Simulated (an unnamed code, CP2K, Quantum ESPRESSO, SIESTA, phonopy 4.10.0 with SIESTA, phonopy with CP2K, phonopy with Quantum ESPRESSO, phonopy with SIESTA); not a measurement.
# As (P-3m1): zone-centre modes from displaced atoms, part 2 of 2

Aim: the zone-centre modes of As (P-3m1) from the forces on displaced atoms, in more than one program.

Quantum ESPRESSO 7.5; DFT LDA, scalar-relativistic, plane waves, JTH PAW pseudopotentials (first level; the others are named where they enter).

So far, highest optical zone-centre mode (no LO-TO term) (cm⁻¹): step 5 (force constants by phonopy, Quantum ESPRESSO LDA (own cell)) 316; step 8 (force constants by phonopy, CP2K LDA DZVP-MOLOPT-SR-GTH (own cell)) 321.

## (11) Displaced cells, SIESTA LDA DZP

The input, forces.py:

```python
import os
import numpy as np
from ase.io import read, write
from ase.units import Rydberg
from ase.calculators.siesta import Siesta
from ase.calculators.siesta.parameters import Species
from glob import glob

def calculator(label):
    return Siesta(label='siesta', directory=label, command='mpirun -n 2 siesta < PREFIX.fdf > PREFIX.out', xc='PW92', basis_set='DZP',
                  energy_shift=0.005 * Rydberg, mesh_cutoff=400 * Rydberg, spin='non-polarized', pseudo_path=os.path.abspath('pseudo'), symlink_pseudos=True,
                  species=[Species(symbol=e, basis_set='DZP', pseudopotential=e + '.psml') for e in ['As']],
                  fdf_arguments={'kgrid.MonkhorstPack': ['9 0 0 0.0', '0 9 0 0.0', '0 0 1 0.0'], 'SCF.DM.Tolerance': 1e-6, 'MaxSCFIterations': 200, 'SCF.MustConverge': True,
                                 'ElectronicTemperature': '0.01 eV', 'SCF.Mixer.Weight': 0.2, 'SCF.Mixer.History': 8, 'Diag.ParallelOverK': True})

forces = []
for name in sorted(glob('POSCAR-*')):
    atoms = read(name, format='vasp')
    atoms.calc = calculator(name.replace('POSCAR', 'disp'))
    forces.append(atoms.get_forces())
    print(name, 'energy', round(atoms.get_potential_energy(), 6), 'eV  largest force', round(float(abs(forces[-1]).max()), 5), 'eV/A', flush=True)
np.save('forces.npy', np.array(forces))
```

The input, POSCAR:

```
As
 1.0000000000000000
     3.5126938193319424    0.0000000000000000    0.0000000000000000
    -1.7563469096659712    3.0420820832580473    0.0000000000000000
     0.0000000000000000    0.0000000000000000   20.0000000000000000
 As 
   2
Direct
  0.3333333333333333  0.6666666666666666  0.5370748000000000
  0.6666666666666666  0.3333333333333333  0.4629252000000000
```

The input, displace.py:

```python
import phonopy
from phonopy.interface.calculator import read_crystal_structure, write_supercells_with_displacements

cell, info = read_crystal_structure('POSCAR', interface_mode='vasp')
ph = phonopy.Phonopy(cell, supercell_matrix=[1, 1, 1], primitive_matrix='P')
ph.generate_displacements(distance=0.03)
write_supercells_with_displacements('vasp', ph.supercell, ph.supercells_with_displacements)
ph.save('phonopy_disp.yaml')
print(len(ph.supercells_with_displacements), 'displaced supercells of', len(ph.supercell), 'atoms')
```

Launch:

```
$ python displace.py
$ python forces.py
```

The largest force component is 0.38 eV/Å.

## (12) Force constants by phonopy, SIESTA LDA DZP

The input, phonons.py:

```python
import numpy as np
import phonopy

ph = phonopy.load('phonopy_disp.yaml', produce_fc=False, is_nac=False)
f = np.load('forces.npy')
ph.forces = f - f.mean(axis=1, keepdims=True)
ph.produce_force_constants()
ph.symmetrize_force_constants()
ph.run_qpoints([[0, 0, 0]])
print('THz', np.round(ph.qpoints.frequencies[0], 3))
ph.set_irreps([0, 0, 0], degeneracy_tolerance=0.05)
ph.show_irreps()
```

Launch:

```
$ python phonons.py
```

Numbers from this step:

```yaml
highest_optical_zone_centre_mode_no_lo_to_term: 303.4 cm⁻¹
lowest_optical_zone_centre_mode: 236.0 cm⁻¹
```

No LO-TO term; unit eigenvectors of the mass-weighted matrix. Modes at Γ:

```
mode  frequency (cm⁻¹)
   1               0.0
   2               0.0
   3               0.0
   4             236.0
   5             236.0
   6             303.3
```

The highest optical mode goes from 316 cm⁻¹ in the first level to 303 cm⁻¹ in the same cell.

## (13) Side by side: Quantum ESPRESSO LDA JTH PAW 40 (own cell) and SIESTA LDA DZP

Modes are paired by rank here, not by symmetry.

Numbers from this step:

- root-mean-square difference: 11.77 cm⁻¹
- largest difference: 12.4 cm⁻¹

Mode numbers are those of the first run; the acoustic modes at Γ are left out. Frequencies side by side, by row:

```
q (reciprocal lattice)  mode  Quantum ESPRESSO LDA JTH PAW 40 (own cell) (cm⁻¹)  SIESTA LDA DZP (cm⁻¹)
                 0 0 0     4                                              247.4                    236
                 0 0 0     5                                              247.4                    236
                 0 0 0     6                                              315.8                  303.4
```

The largest difference on the solved modes is 12.4 cm⁻¹, 3.9 % of the first level's highest frequency, between 316 and 303 cm⁻¹ as paired by rank.

## (14) The ladder

Results are set side by side.

Optical modes at the zone centre, no LO-TO term. Levels:

```
                                     level  volume (Å³/atom)  highest (cm⁻¹)  median (cm⁻¹)  lowest optical (cm⁻¹)  imaginary modes
Quantum ESPRESSO LDA JTH PAW 40 (own cell)             106.9           315.8          247.4                  247.4                0
CP2K LDA DZVP-MOLOPT-SR-GTH 500 (own cell)             106.8           321.2          254.9                  254.9                0
                            SIESTA LDA DZP             106.9           303.4            236                    236                0
```

The highest mode spans 303.4 to 321.2 cm⁻¹ over the rows.

## (15) Results

```json
{"space group after relaxation": "P-3m1", "highest and lowest optical mode, Quantum ESPRESSO LDA JTH PAW 40 (own cell)": "316 and 247 cm⁻¹", "highest and lowest optical mode, CP2K LDA DZVP-MOLOPT-SR-GTH 500 (own cell)": "321 and 255 cm⁻¹", "highest and lowest optical mode, SIESTA LDA DZP": "303 and 236 cm⁻¹", "highest optical zone-centre mode (no LO-TO term) (first level)": "315.8 cm⁻¹"}
```

**Reading.** With Quantum ESPRESSO LDA the optical modes of As at the zone centre run from 247 to 316 cm⁻¹, so it is stable at Γ. In the first level's cell, SIESTA LDA DZP misses Quantum ESPRESSO LDA JTH PAW 40 by 3.7 % of its highest frequency (root mean square). Each in its own relaxed cell, CP2K LDA DZVP-MOLOPT-SR-GTH 500 misses Quantum ESPRESSO LDA JTH PAW 40 by 2.2 % of its highest frequency (root mean square). CP2K LDA DZVP-MOLOPT-SR-GTH 500 (own cell) and SIESTA LDA DZP stand 5.9 % apart by the same measure. Where modes are paired by rank, a crossing of modes can hide larger changes than these shares show. No row of the table has an imaginary mode at the zone centre; other wavevectors were not solved. These are harmonic frequencies at zero temperature: anharmonic shifts and linewidths and thermal expansion are left out. The sheet is repeated along c with vacuum between and no cut of the Coulomb interaction. The sheet was typed on a prototype.

[Host names and launcher messages were left out of these logs when they were recorded.]

[Logs are printed without paths, hosts, clocks, repeated set-up lines and the standing remarks that a program may print on its own settings, such as how far it seeks lower states.]

[Hosts, paths, dates, database ids (printed as entryN), source tags and the programs' standing remarks are cut or masked in the printed files.]
